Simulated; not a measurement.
# Fe(100) / 2 layers LiF / Al(100): current against voltage, part 2 of 2

How does Fe(100) / 2 layers LiF / Al(100) conduct as the bias rises, and where does the voltage fall?

unnamed code; plane-wave DFT, PBE+D3(BJ), PAW files, collinear spin; relaxation of a short slab with its lowest layers held; PAW set soft_1 (the session's first sound run).

So far. Step 2 (Relaxing the junction's middle): One spacing between layers goes from 2.90 Å at the start to 2.19 Å. The largest force component on a free atom ends at 0.015 eV/Å, under the tolerance of 0.03, after 8 steps.

## 3. The bias sweep

Bulk layers are now laid under and over the relaxed middle, so that the leads repeat exactly. The density is solved on a 7×7 mesh with one point along the slab's normal, since vacuum closes the cell; the transmission takes a finer 20×20 mesh, because tunnelling weighs small parts of the zone. The current is taken at 300 K, and the energy step of 0.036 eV resolves that Fermi function; the density is filled with the wider smearing of 0.1 eV, which the coarser mesh needs. The outer part of each lead acts as a reservoir. Both signs of the bias are run because the two electrodes differ.

This step: plane-wave DFT, PBE, PAW files, collinear spin; density and current solved under bias between two reservoirs (Landauer), middle relaxed in a short slab, bulk layers laid on; PAW set soft_1.

System of this step: Fe(100) / 2 layers LiF / Al(100). The cell holds 32 atoms: 16 Fe, 2 F, 2 Li and 12 Al. Its edges and angles: a = 2.866 Å, b = 2.866 Å, c = 64.976 Å, α = 90.0°, β = 90.0°, γ = 90.0°. It derives from LiF and Al and Fe. Regions: left lead, 16 atoms (16 Fe); barrier, 4 atoms (2 F and 2 Li); right lead, 12 atoms (12 Al). Vacuum lies along c.

input.yaml

```yaml
crystal:
  lattice:
    - [2.8665, 0.0, 0.0]
    - [0.0, 2.8665, 0.0]
    - [0.0, 0.0, 64.975766759]
  atoms:
    - { symbol: Fe, position: [0.5, 0.5, 0.1077324724], spin: 3.0 }
    - { symbol: Fe, position: [0.0, 0.0, 0.1297906961], spin: 3.0 }
    - { symbol: Fe, position: [0.5, 0.5, 0.1518489199], spin: 3.0 }
    - { symbol: Fe, position: [0.0, 0.0, 0.1739071436], spin: 3.0 }
    - { symbol: Fe, position: [0.5, 0.5, 0.1959653673], spin: 3.0 }
    - { symbol: Fe, position: [0.0, 0.0, 0.218023591], spin: 3.0 }
    - { symbol: Fe, position: [0.5, 0.5, 0.2400818148], spin: 3.0 }
    - { symbol: Fe, position: [0.0, 0.0, 0.2621400385], spin: 3.0 }
    - { symbol: Fe, position: [0.5, 0.5, 0.2841982622], spin: 3.0 }
    - { symbol: Fe, position: [0.0, 0.0, 0.306256486], spin: 3.0 }
    - { symbol: Fe, position: [0.5, 0.5, 0.3283147097], spin: 3.0 }
    - { symbol: Fe, position: [0.0, 0.0, 0.3503729334], spin: 3.0 }
    - { symbol: Fe, position: [0.5, 0.5, 0.3724311571], spin: 3.0 }
    - { symbol: Fe, position: [0.0, 0.0, 0.3944893809], spin: 3.0 }
    - { symbol: Fe, position: [0.5, 0.5, 0.4175226239], spin: 3.0 }
    - { symbol: Fe, position: [0.0, 0.0, 0.43801483], spin: 3.0 }
    - { symbol: F, position: [0.0, 0.0, 0.4716547876] }
    - { symbol: Li, position: [0.5, 0.5, 0.4732519794] }
    - { symbol: F, position: [0.5, 0.5, 0.5026718936] }
    - { symbol: Li, position: [0.0, 0.0, 0.5054657369] }
    - { symbol: Al, position: [0.5, 0.5, 0.5501646333] }
    - { symbol: Al, position: [0.0, 0.0, 0.5816710265] }
    - { symbol: Al, position: [0.5, 0.5, 0.6127306766] }
    - { symbol: Al, position: [0.0, 0.0, 0.6437903267] }
    - { symbol: Al, position: [0.5, 0.5, 0.6748499769] }
    - { symbol: Al, position: [0.0, 0.0, 0.705909627] }
    - { symbol: Al, position: [0.5, 0.5, 0.7369692771] }
    - { symbol: Al, position: [0.0, 0.0, 0.7680289272] }
    - { symbol: Al, position: [0.5, 0.5, 0.7990885773] }
    - { symbol: Al, position: [0.0, 0.0, 0.8301482274] }
    - { symbol: Al, position: [0.5, 0.5, 0.8612078775] }
    - { symbol: Al, position: [0.0, 0.0, 0.8922675276] }
magnetization:
  spin_polarized: true
kpoints:
  mp_grid: { grid: [7, 7, 1] }
hamiltonian:
  xc: pbe
  pseudopotentials: { kind: paw, paw: { folder: soft_1 } }
scf:
  occupations: { method: fermi_dirac, width: 0.1 }
  max_iter: 80
output:
  current_voltage:
    leads: [[5, 7], [26, 28]]
    bias: [0.5, -0.5, 1.0, -1.0]
    kmesh: [20, 20]
    de: 0.036
    electrode_ends: [15, 20]
  write_potential: true
  write_density: true
  volumetric_format: npy
  elf: true
```

The run is started by

```console
$ dft run input.yaml --threads 4 --pin off --max-ram 15360MiB --backend cpu --events-out ev --progress --plain --runs-dir out
```

Numbers of over 12 decimals in the logs are rounded to 6 here.

Output:

```text
[...]
Crystal: 32 atoms, lattice volume = 533.894 Å³
Basis set: ecut = 420 eV, 10437 PW (Γ)
Bands: 216, of which v1, the nominal top of the filled ones, is band 156 counted from 1 (155 counted from 0)
Symmetry: 8 space group operations
[...]
k-points: 10 of 49
[...]
Starting moments: Σ|m| = 48 μB on 16 of 32 sites
[...]
SCF iter   1: F=—  HF=-80164.839986 eV  |F-HF|=—  |Δ(HF+E_count)|=         —  Δρ=4.46e-2 (↑4.46e-2 ↓3.61e-2)  dr2=4.85e2  dr2_m=4.44e0  M=38.597 μB ∫|m|=39.141 μB  β_m=0.30  ethr=3.10e-3  ⟨swp⟩=8.0  Hψ=19033  notcnv=0  defer=99
[...]
SCF iter  16: F=-80166.857579 eV  HF=-80166.857579 eV  |F-HF|=2.65e-8  |Δ(HF+E_count)|=   2.25e-8  Δρ=1.19e-6 (↑1.19e-6 ↓9.15e-7)  dr2=2.57e-8  dr2_m=1.03e-9  M=37.949 μB ∫|m|=39.864 μB  ethr=2.80e-11  ⟨swp⟩=13.8  Hψ=21752  notcnv=0
SCF 1 converged in 16 iterations: F = -80166.857579 eV  dr2 = 2.57e-8
[...]
bias +0 V, iteration  1: dr2 5.99e-1 eV, mean Fermi level 8.7736 eV
bias +0 V, iteration  2: dr2 3.26e-1 eV, mean Fermi level 8.7732 eV
bias +0 V, iteration  3: dr2 2.17e-3 eV, mean Fermi level 8.7659 eV
bias +0 V, iteration  4: dr2 9.88e-4 eV, mean Fermi level 8.7681 eV
bias +0 V, iteration  5: dr2 7.46e-3 eV, mean Fermi level 8.7698 eV
bias +0 V, iteration  6: dr2 5.25e-4 eV, mean Fermi level 8.7685 eV
bias +0 V, iteration  7: dr2 2.26e-4 eV, mean Fermi level 8.7682 eV
bias +0 V, iteration  8: dr2 6.12e-5 eV, mean Fermi level 8.7682 eV
bias +0 V, iteration  9: dr2 8.13e-5 eV, mean Fermi level 8.7682 eV
bias +0 V, iteration 10: dr2 3.60e-5 eV, mean Fermi level 8.7681 eV
bias +0 V, iteration 11: dr2 4.11e-6 eV, mean Fermi level 8.7682 eV
bias +0 V, iteration 12: dr2 4.69e-6 eV, mean Fermi level 8.7682 eV
bias +0 V, iteration 13: dr2 1.96e-6 eV, mean Fermi level 8.7683 eV
bias +0 V, iteration 14: dr2 2.57e-7 eV, mean Fermi level 8.7683 eV
bias +0 V, iteration 15: dr2 7.15e-8 eV, mean Fermi level 8.7683 eV
bias +0.5 V, iteration  1: dr2 2.13e2 eV, mean Fermi level 8.6169 eV
bias +0.5 V, iteration  2: dr2 6.07e1 eV, mean Fermi level 8.6874 eV
bias +0.5 V, iteration  3: dr2 1.93e-1 eV, mean Fermi level 8.7734 eV
bias +0.5 V, iteration  4: dr2 1.22e-1 eV, mean Fermi level 8.7668 eV
bias +0.5 V, iteration  5: dr2 1.39e-2 eV, mean Fermi level 8.7804 eV
bias +0.5 V, iteration  6: dr2 4.36e-3 eV, mean Fermi level 8.7706 eV
bias +0.5 V, iteration  7: dr2 3.30e-3 eV, mean Fermi level 8.7737 eV
bias +0.5 V, iteration  8: dr2 5.71e-3 eV, mean Fermi level 8.7713 eV
bias +0.5 V, iteration  9: dr2 1.46e-3 eV, mean Fermi level 8.7714 eV
bias +0.5 V, iteration 10: dr2 6.09e-5 eV, mean Fermi level 8.7714 eV
bias +0.5 V, iteration 11: dr2 1.07e-5 eV, mean Fermi level 8.7715 eV
bias +0.5 V, iteration 12: dr2 2.04e-6 eV, mean Fermi level 8.7716 eV
bias +0.5 V, iteration 13: dr2 1.79e-7 eV, mean Fermi level 8.7716 eV
bias +0.5 V, iteration 14: dr2 2.50e-7 eV, mean Fermi level 8.7716 eV
bias +0.5 V, iteration 15: dr2 4.20e-7 eV, mean Fermi level 8.7716 eV
bias +0.5 V, iteration 16: dr2 1.14e-7 eV, mean Fermi level 8.7716 eV
bias +0.5 V, iteration 17: dr2 4.41e-8 eV, mean Fermi level 8.7716 eV
bias -0.5 V, iteration  1: dr2 8.18e-3 eV, mean Fermi level 8.7657 eV
bias -0.5 V, iteration  2: dr2 3.58e-4 eV, mean Fermi level 8.7645 eV
bias -0.5 V, iteration  3: dr2 1.22e-4 eV, mean Fermi level 8.7647 eV
bias -0.5 V, iteration  4: dr2 2.59e-5 eV, mean Fermi level 8.7650 eV
bias -0.5 V, iteration  5: dr2 2.85e-5 eV, mean Fermi level 8.7647 eV
bias -0.5 V, iteration  6: dr2 1.44e-5 eV, mean Fermi level 8.7650 eV
bias -0.5 V, iteration  7: dr2 1.54e-5 eV, mean Fermi level 8.7650 eV
bias -0.5 V, iteration  8: dr2 7.98e-6 eV, mean Fermi level 8.7650 eV
[...]
bias -1 V, iteration  3: dr2 8.53e-5 eV, mean Fermi level 8.7605 eV
bias -1 V, iteration  4: dr2 1.68e-4 eV, mean Fermi level 8.7613 eV
bias -1 V, iteration  5: dr2 3.90e-5 eV, mean Fermi level 8.7612 eV
bias -1 V, iteration  6: dr2 1.14e-4 eV, mean Fermi level 8.7614 eV
bias -1 V, iteration  7: dr2 1.94e-5 eV, mean Fermi level 8.7614 eV
bias -1 V, iteration  8: dr2 1.49e-5 eV, mean Fermi level 8.7614 eV
bias -1 V, iteration  9: dr2 5.22e-6 eV, mean Fermi level 8.7614 eV
bias -1 V, iteration 10: dr2 1.94e-6 eV, mean Fermi level 8.7614 eV
bias -1 V, iteration 11: dr2 8.35e-7 eV, mean Fermi level 8.7614 eV
bias -1 V, iteration 12: dr2 5.24e-7 eV, mean Fermi level 8.7614 eV
bias -1 V, iteration 13: dr2 1.00e-7 eV, mean Fermi level 8.7613 eV
bias -1 V, iteration 14: dr2 2.73e-8 eV, mean Fermi level 8.7613 eV
transmission: 490 of 4884 steps passed
transmission: 979 of 4884 steps passed
[...]
transmission: 5148 of 5148 steps passed
[...]
SCF converged after 16 iterations
Magnetization: 37.9486 μB (174.9743 up, 137.0257 down)
Absolute magnetization: 39.8658 μB (∫|ρ↑−ρ↓|, with the PAW one-centre terms)
[...]
Per-site moments (μB) at R_I (Å): [(2.984015, 1.024016), (2.414613, 1.024016), (2.413890, 1.024016), (2.291241, 1.024016), (2.298716, 1.024016), (2.273600, 1.024016), (2.281245, 1.024016), (2.267567, 1.024016), (2.277054, 1.024016), (2.271686, 1.024016), (2.281455, 1.024016), (2.286483, 1.024016), (2.301536, 1.024016), (2.475353, 1.024016), (2.391805, 1.000369), (2.825880, 0.901635), (0.028831, 0.837200), (-0.0016828 [...]
Free energy (F): -80166.857579 eV
[...]
Internal energy: -80166.148039 eV  (E = F + TS)
E sigma→0 (E₀):  -80166.502809 eV
Entropy (-TS):   -0.709540 eV (-22.173 meV/atom)
Fermi energy:    8.772060 eV
[...]
--- Band table (eV; the first three rows and the last of 20) ---
  k-point 0 ↑: bands = [... 152 lower, 7.7138, 7.7636, 7.7636, 7.7672, 7.8477, 7.9198, 7.9579, 8.0562, ... 56 higher]
  k-point 1 ↑: bands = [... 152 lower, 7.6620, 7.7194, 7.7440, 7.7787, 7.8127, 7.8947, 7.8993, 7.9200, ... 56 higher]
  k-point 2 ↑: bands = [... 152 lower, 7.5556, 7.6172, 7.6258, 7.6278, 7.6624, 7.6706, 7.6816, 7.7023, ... 56 higher]
  k-point 9 ↓: bands = [... 152 lower, 10.2263, 10.2327, 10.2332, 10.2783, 10.3109, 10.3571, 10.4038, 10.4139, ... 56 higher]
--- Current–voltage curve ---
  leads      : [5, 7] from 7.00 to 25.63 and [26, 28] from 37.79 to 57.98 Å, reservoirs outside 18.86 and 45.13
  electrodes : end at 28.46 and 35.75 Å
  density    : 261 bands, filled at a thermal energy of 1.000e-1 eV; current at 300 K
  bias (V)   current (A)   every other point   every other energy   edges, levels   drop (V)   electrons moved   misfit (meV)   iterations
        +0      0.0000e0            0.0000e0             0.0000e0        0.0000e0     +0.000            0.00e0           48.8   15
      +0.5     8.2947e-8           1.1914e-7            8.2774e-8       3.0891e-9     +0.495           5.14e-3           49.3   17
      -0.5    -4.9555e-8          -5.3146e-8           -4.9636e-8       3.3845e-9     -0.500          -5.15e-3           48.9   12
        +1     1.8261e-7           1.3674e-7            1.8239e-7       3.9750e-8     +0.990           1.03e-2           50.1   10
        -1    -9.2428e-8          -8.4661e-8           -9.1471e-8      6.5853e-10     -0.999          -1.03e-2           48.7   14
  At 0 V the conductance is 2.5203e-7 S, 3.0672e12 S/m².
```

The job ended after 51 min (4 threads of Arm Neoverse V2, shared host; peak memory 5 GiB; 2.9 h of CPU time).

This step gave:

```yaml
free_energy: -80166.8576 eV
energy_at_zero_smearing: -80166.5028 eV
fermi_energy: 8.772 eV
magnetization: 37.95 μB
absolute_magnetization: 39.87 μB
conductance_at_0_v: 3.07e12 S/m²
conductance_at_0_v_per_cell: 0.003253 G₀
current_at_0p5_v: 8.29e-8 A
voltage_drop_at_0p5_v: 0.4948 V
current_at_minus_0p5_v: -4.96e-8 A
voltage_drop_at_minus_0p5_v: -0.4997 V
current_at_1_v: 1.83e-7 A
voltage_drop_at_1_v: 0.9904 V
current_at_minus_1_v: -9.24e-8 A
voltage_drop_at_minus_1_v: -0.9994 V
cell_area: 8.217 Å²
```

Cell area 8.217 Å². Current through one cell against bias:

```csv
bias (V),I (nA),current ampere up (nA),current_ampere down (nA)
-1.000,-92.4,-69.0,-23.4
-0.500,-49.6,-35.4,-14.2
0.000,0,0,0
0.500,82.9,37.4,45.5
1.000,183,95.7,86.9
```

Curves for up to five of the biases; the window between the two Fermi levels is ±V/2. The transmission per spin, zone mean, spin up by energy, zero at the mean Fermi level; read off at these points:

```csv
energy (eV),0 V,0.5 V,-0.5 V,1 V,-1 V
-0.792,-,-,-,0.00313,7.5e-4
-0.720,-,-,-,0.00304,9.8e-4
-0.648,-,-,-,0.00896,8.7e-4
-0.612,-,-,-,0.00439,8.2e-4
-0.540,-,0.00219,0.00113,0.00278,8.4e-4
-0.468,-,0.00190,0.00138,0.00254,8.5e-4
-0.396,-,0.00395,0.00175,0.00367,8.7e-4
-0.360,-,0.00183,0.00117,0.00283,1.0e-3
-0.288,0.00152,0.00362,0.00296,0.00256,0.00134
-0.216,0.00159,0.00170,0.00110,0.00217,0.00199
-0.144,0.00126,0.00442,0.00107,0.00250,0.00158
-0.108,0.00136,0.00152,0.00121,0.00206,0.00139
-0.036,0.00587,0.00142,0.00161,0.00177,0.00215
0.000,0.00157,0.00153,0.00154,0.00161,0.00141
0.036,0.00133,0.00197,0.00222,0.00154,0.00136
0.108,0.00172,0.00155,0.00150,0.00271,0.00140
0.144,0.00152,0.00138,0.00186,0.00167,0.00165
0.216,0.00169,0.00125,0.00366,0.00295,0.00177
0.288,0.00301,0.00127,0.00167,0.00416,0.00172
0.360,-,0.00237,0.00186,0.00156,0.00172
0.396,-,0.00419,0.00164,0.00137,0.00302
0.468,-,0.00213,0.00199,0.00196,0.00297
0.540,-,0.00406,0.00360,0.00168,0.00193
0.612,-,-,-,0.00123,0.00183
0.648,-,-,-,0.00307,0.00161
0.720,-,-,-,0.00206,0.00158
0.792,-,-,-,0.00262,0.00257
```

Curves for up to five of the biases; the window between the two Fermi levels is ±V/2. Table of transmission per spin, zone mean, spin down by energy, zero at the mean Fermi level; read off at these points:

```csv
energy (eV),0 V,0.5 V,-0.5 V,1 V,-1 V
-0.792,-,-,-,0.00525,0.00142
-0.720,-,-,-,0.00199,0.00209
-0.648,-,-,-,0.00179,0.00131
-0.612,-,-,-,0.00149,0.00146
-0.540,-,0.00216,0.00159,0.00250,0.00175
-0.468,-,0.00190,0.00137,0.00206,0.00299
-0.396,-,0.00181,0.00202,0.00328,0.00388
-0.360,-,0.00302,0.00171,9.9e-4,9.6e-4
-0.288,0.00185,0.0111,0.00312,0.00107,4.7e-4
-0.216,0.00132,0.00211,0.00159,0.00447,2.9e-4
-0.144,0.00162,0.00811,0.00283,0.00165,2.7e-4
-0.108,0.00307,0.00185,7.7e-4,0.00151,2.0e-4
-0.036,0.0150,0.00138,5.0e-4,0.00118,9.3e-5
0.000,0.00254,0.00118,4.6e-4,0.00109,9.1e-5
0.036,0.00160,0.00126,3.1e-4,0.00113,8.0e-5
0.072,0.00439,0.00122,3.0e-4,0.00139,8.9e-5
0.108,0.00378,0.00127,3.1e-4,0.00235,9.7e-5
0.144,8.2e-4,0.00135,3.1e-4,0.00654,1.1e-4
0.216,5.6e-4,0.00141,4.1e-4,0.00257,1.4e-4
0.288,3.5e-4,0.00209,9.8e-5,0.00459,1.9e-4
0.360,-,0.00344,2.0e-4,0.00101,2.6e-4
0.396,-,0.00477,1.2e-4,7.2e-4,7.1e-4
0.468,-,7.8e-4,1.4e-4,7.7e-4,6.0e-4
0.540,-,2.7e-4,2.6e-4,0.00321,4.7e-4
0.612,-,-,-,0.00232,4.3e-4
0.648,-,-,-,6.9e-4,4.3e-4
0.720,-,-,-,3.3e-4,5.7e-4
0.792,-,-,-,1.3e-4,0.00135
```

Open channels of the leads at 0 V, zone mean against energy, zero at the Fermi level:

```csv
energy (eV),channels left up,channels_left down,channels right up,channels_right down
-0.288,2.23,1.24,1.55,1.55
-0.252,2.19,1.10,1.55,1.55
-0.216,2.23,1.04,1.57,1.57
-0.180,2.21,1.01,1.53,1.53
-0.144,2.10,0.985,1.53,1.53
-0.108,2.12,0.985,1.55,1.55
-0.072,2.08,0.965,1.57,1.57
-0.036,2.04,0.945,1.59,1.59
0.000,1.98,0.905,1.61,1.61
0.036,1.82,0.825,1.62,1.62
0.072,1.73,0.81,1.70,1.70
0.108,1.56,0.835,1.67,1.67
0.144,1.44,0.815,1.65,1.65
0.180,1.29,0.855,1.72,1.72
0.216,1.18,0.875,1.72,1.72
0.252,1.12,0.935,1.72,1.72
0.288,1.09,0.885,1.72,1.72
```

Table of Hartree potential energy less that at 0 V, planar mean by z:

```csv
z (Å),0.5 V (eV),-0.5 V (eV),1 V (eV),-1 V (eV)
5,0.233,-0.234,0.468,-0.467
10,0.253,-0.254,0.508,-0.507
15,0.253,-0.253,0.507,-0.506
20,0.252,-0.253,0.506,-0.507
25,0.252,-0.253,0.506,-0.507
30,0.186,-0.186,0.373,-0.371
35,-0.250,0.251,-0.498,0.503
40,-0.246,0.246,-0.490,0.492
45,-0.242,0.246,-0.483,0.492
50,-0.247,0.247,-0.492,0.494
55,-0.246,0.246,-0.490,0.493
60,-0.222,0.224,-0.457,0.447
```

Spin density in the ca plane at fractional y = 0.000, with atoms of Fe and F and Li and Al within 0.2 Å of it.

Values in e/Å³, 5 rows by 16 columns, each cell a mean:
```
0.1 0.3 2.1 0.1 0.0 0.0 0.0 0.0 0.0 0.0 0.0 0.0 0.0 0.0 0.0 0.0
0.0 0.0 0.1 0.0 0.0 0.0 0.0 0.0 0.0 0.0 0.0 0.0 0.0 0.0 0.0 0.0
0.0 0.0 0.0 0.0 0.0 0.0 0.0 0.0 0.0 0.0 0.0 0.0 0.0 0.0 0.0 0.0
0.0 0.0 0.4 0.0 0.0 0.0 0.0 0.0 0.0 0.0 0.0 0.0 0.0 0.0 0.0 0.0
0.2 0.4 3.2 0.1 0.0 0.0 0.0 0.0 0.0 0.0 0.0 0.0 0.0 0.0 0.0 0.0
```
Columns run along c (16.0 Å, from fractional 0.40 to 0.65 of the cell), rows up along a (2.9 Å). Atoms in or near the plane, at fractional coordinates: Fe at (0.44, 0.00), F at (0.47, 0.00), Li at (0.51, 0.00), Al at (0.58, 0.00), Al at (0.64, 0.00).

Electrostatic potential energy in the ca plane at fractional y = 0.000, with atoms of Fe and F and Li and Al within 0.2 Å of it. With pseudopotentials it is smooth inside the atoms' cores, unlike the true potential.

Ten even steps from '0' (-47 eV) to '9' (11 eV), each cell a mean:
```
97200279972002799610038841279863479999999986
99633589986336999853369986799987799999999997
99988999999889999988899999999999999999999999
99999999999999999999999999999999999999999999
99999999999999999999999999999999999999999999
99765799997558999975689998999998899999999998
98411389983014899720148963489975589999999987
97200179961002799500028831169852379999999986
```
Columns run along c (16.0 Å, from fractional 0.33 to 0.58 of the cell; values clipped at the 3rd and 97th percentile), rows up along a (2.9 Å). Atoms in or near the plane, at fractional coordinates: Fe at (0.35, 0.00), Fe at (0.39, 0.00), Fe at (0.44, 0.00), F at (0.47, 0.00), Li at (0.51, 0.00).

Valence density in the ca plane at fractional y = 0.000, with atoms of Fe and F and Li and Al within 0.2 Å of it. It is the smooth field of the valence electrons, not physical close to the nuclei.

Ten steps, logarithmic in the rise over the least value, from '0' (0 e/Å³) to '9' (28 e/Å³), each cell a mean:
```
41113797412676300464000000000000001000000000
21112454201343100010000000000110001000001100
11111121000111000000000000000111111000001111
11111110000000000000000000110011110011100111
11111111000000000000000000010011111000001111
11111232101222100000000000000111011000001111
31113676312565200242000000000100001000001000
51114898413687310575100000000000000000000000
```
Columns run along c (16.0 Å, from fractional 0.40 to 0.65 of the cell), rows up along a (2.9 Å). Atoms in or near the plane, at fractional coordinates: Fe at (0.44, 0.00), F at (0.47, 0.00), Li at (0.51, 0.00), Al at (0.58, 0.00), Al at (0.64, 0.00).

The biased cycles converged, and the potential of a lead differs from one period to the next by at most 50 meV, more than the few hundredths of an eV wanted.

By hand: at 1 V the transmission averages 0.00238 per spin between −V/2 and V/2, so I ≈ G0 T V = 7.748×10⁻⁵ S × 0.00238 × 1 V = 1.8e-7 A, against 1.8e-7 A from the program's sum.

## 4. Differences of the sweep

This step: plane-wave DFT, PBE, PAW files, collinear spin; density and current solved under bias between two reservoirs (Landauer), differences of the sweep; PAW set soft_1.

The dI/dV by differences by bias:

```csv
bias (V),dI/dV by differences (G0 a cell)
-0.750,0.00111
-0.250,0.00128
0.250,0.00214
0.750,0.00257
```

Rectification, by row:

```csv
|V| (V),I(+V) / |I(-V)|
0.5,1.674
1,1.976
```

## 5. Outcome

```yaml
conductance_at_0_v: 3.1e12 S/m²
current_density_at_minus_1_v: -1.12e12 A/m²
current_density_at_minus_0p5_v: -6.03e11 A/m²
current_density_at_0p5_v: 1.01e12 A/m²
current_density_at_1_v: 2.22e12 A/m²
voltage_drop_at_1_v: 0.990 V
```

**Reading.** The junction passes 2.2e12 A/m² at 1 V and has a conductance of 3.1e12 S/m² at 0 V. With 0.0033 G0 per surface cell the junction is in the tunnelling regime. 99.0 % of the bias falls between the cuts in the two leads at 1 V, the rest at the reservoirs. From 0.5 to 1 V in size, I/V changes by a factor of 1.1 on the positive branch (near linear) and 0.93 on the negative one (near linear). The conductance at 0 V is 1.5 times I/V at 0.5 V: the 0 V transmission averaged over ±0.25 eV is 0.0028; the step from there to 0.0021 is the change of the transmission under bias. The leads' potential fails to repeat by up to 50 meV, more than the few hundredths of an eV wanted. The program's estimate of what unresolved edges and levels may hide is 0.22 times the current at worst; it passes a fifth at 1 V, so those currents, and ratios taken from them, are uncertain by as much. On every other k-point the current differs by up to 44 % (at 0.5 V), so the mesh isn't converged. A semilocal functional makes the barrier's gap too small, which is expected to leave the current too high. One magnetic start was tried, and the two spins conduct in parallel without mixing. The LiF is strained by 0.69 % in plane.

[Logs are printed without paths, hosts, clocks, repeated set-up lines and the standing remarks that a program may print on its own settings, such as how far it seeks lower states.]

[Hosts, paths, dates, database ids (printed as entryN), source tags and the programs' standing remarks are cut or masked in the printed files.]
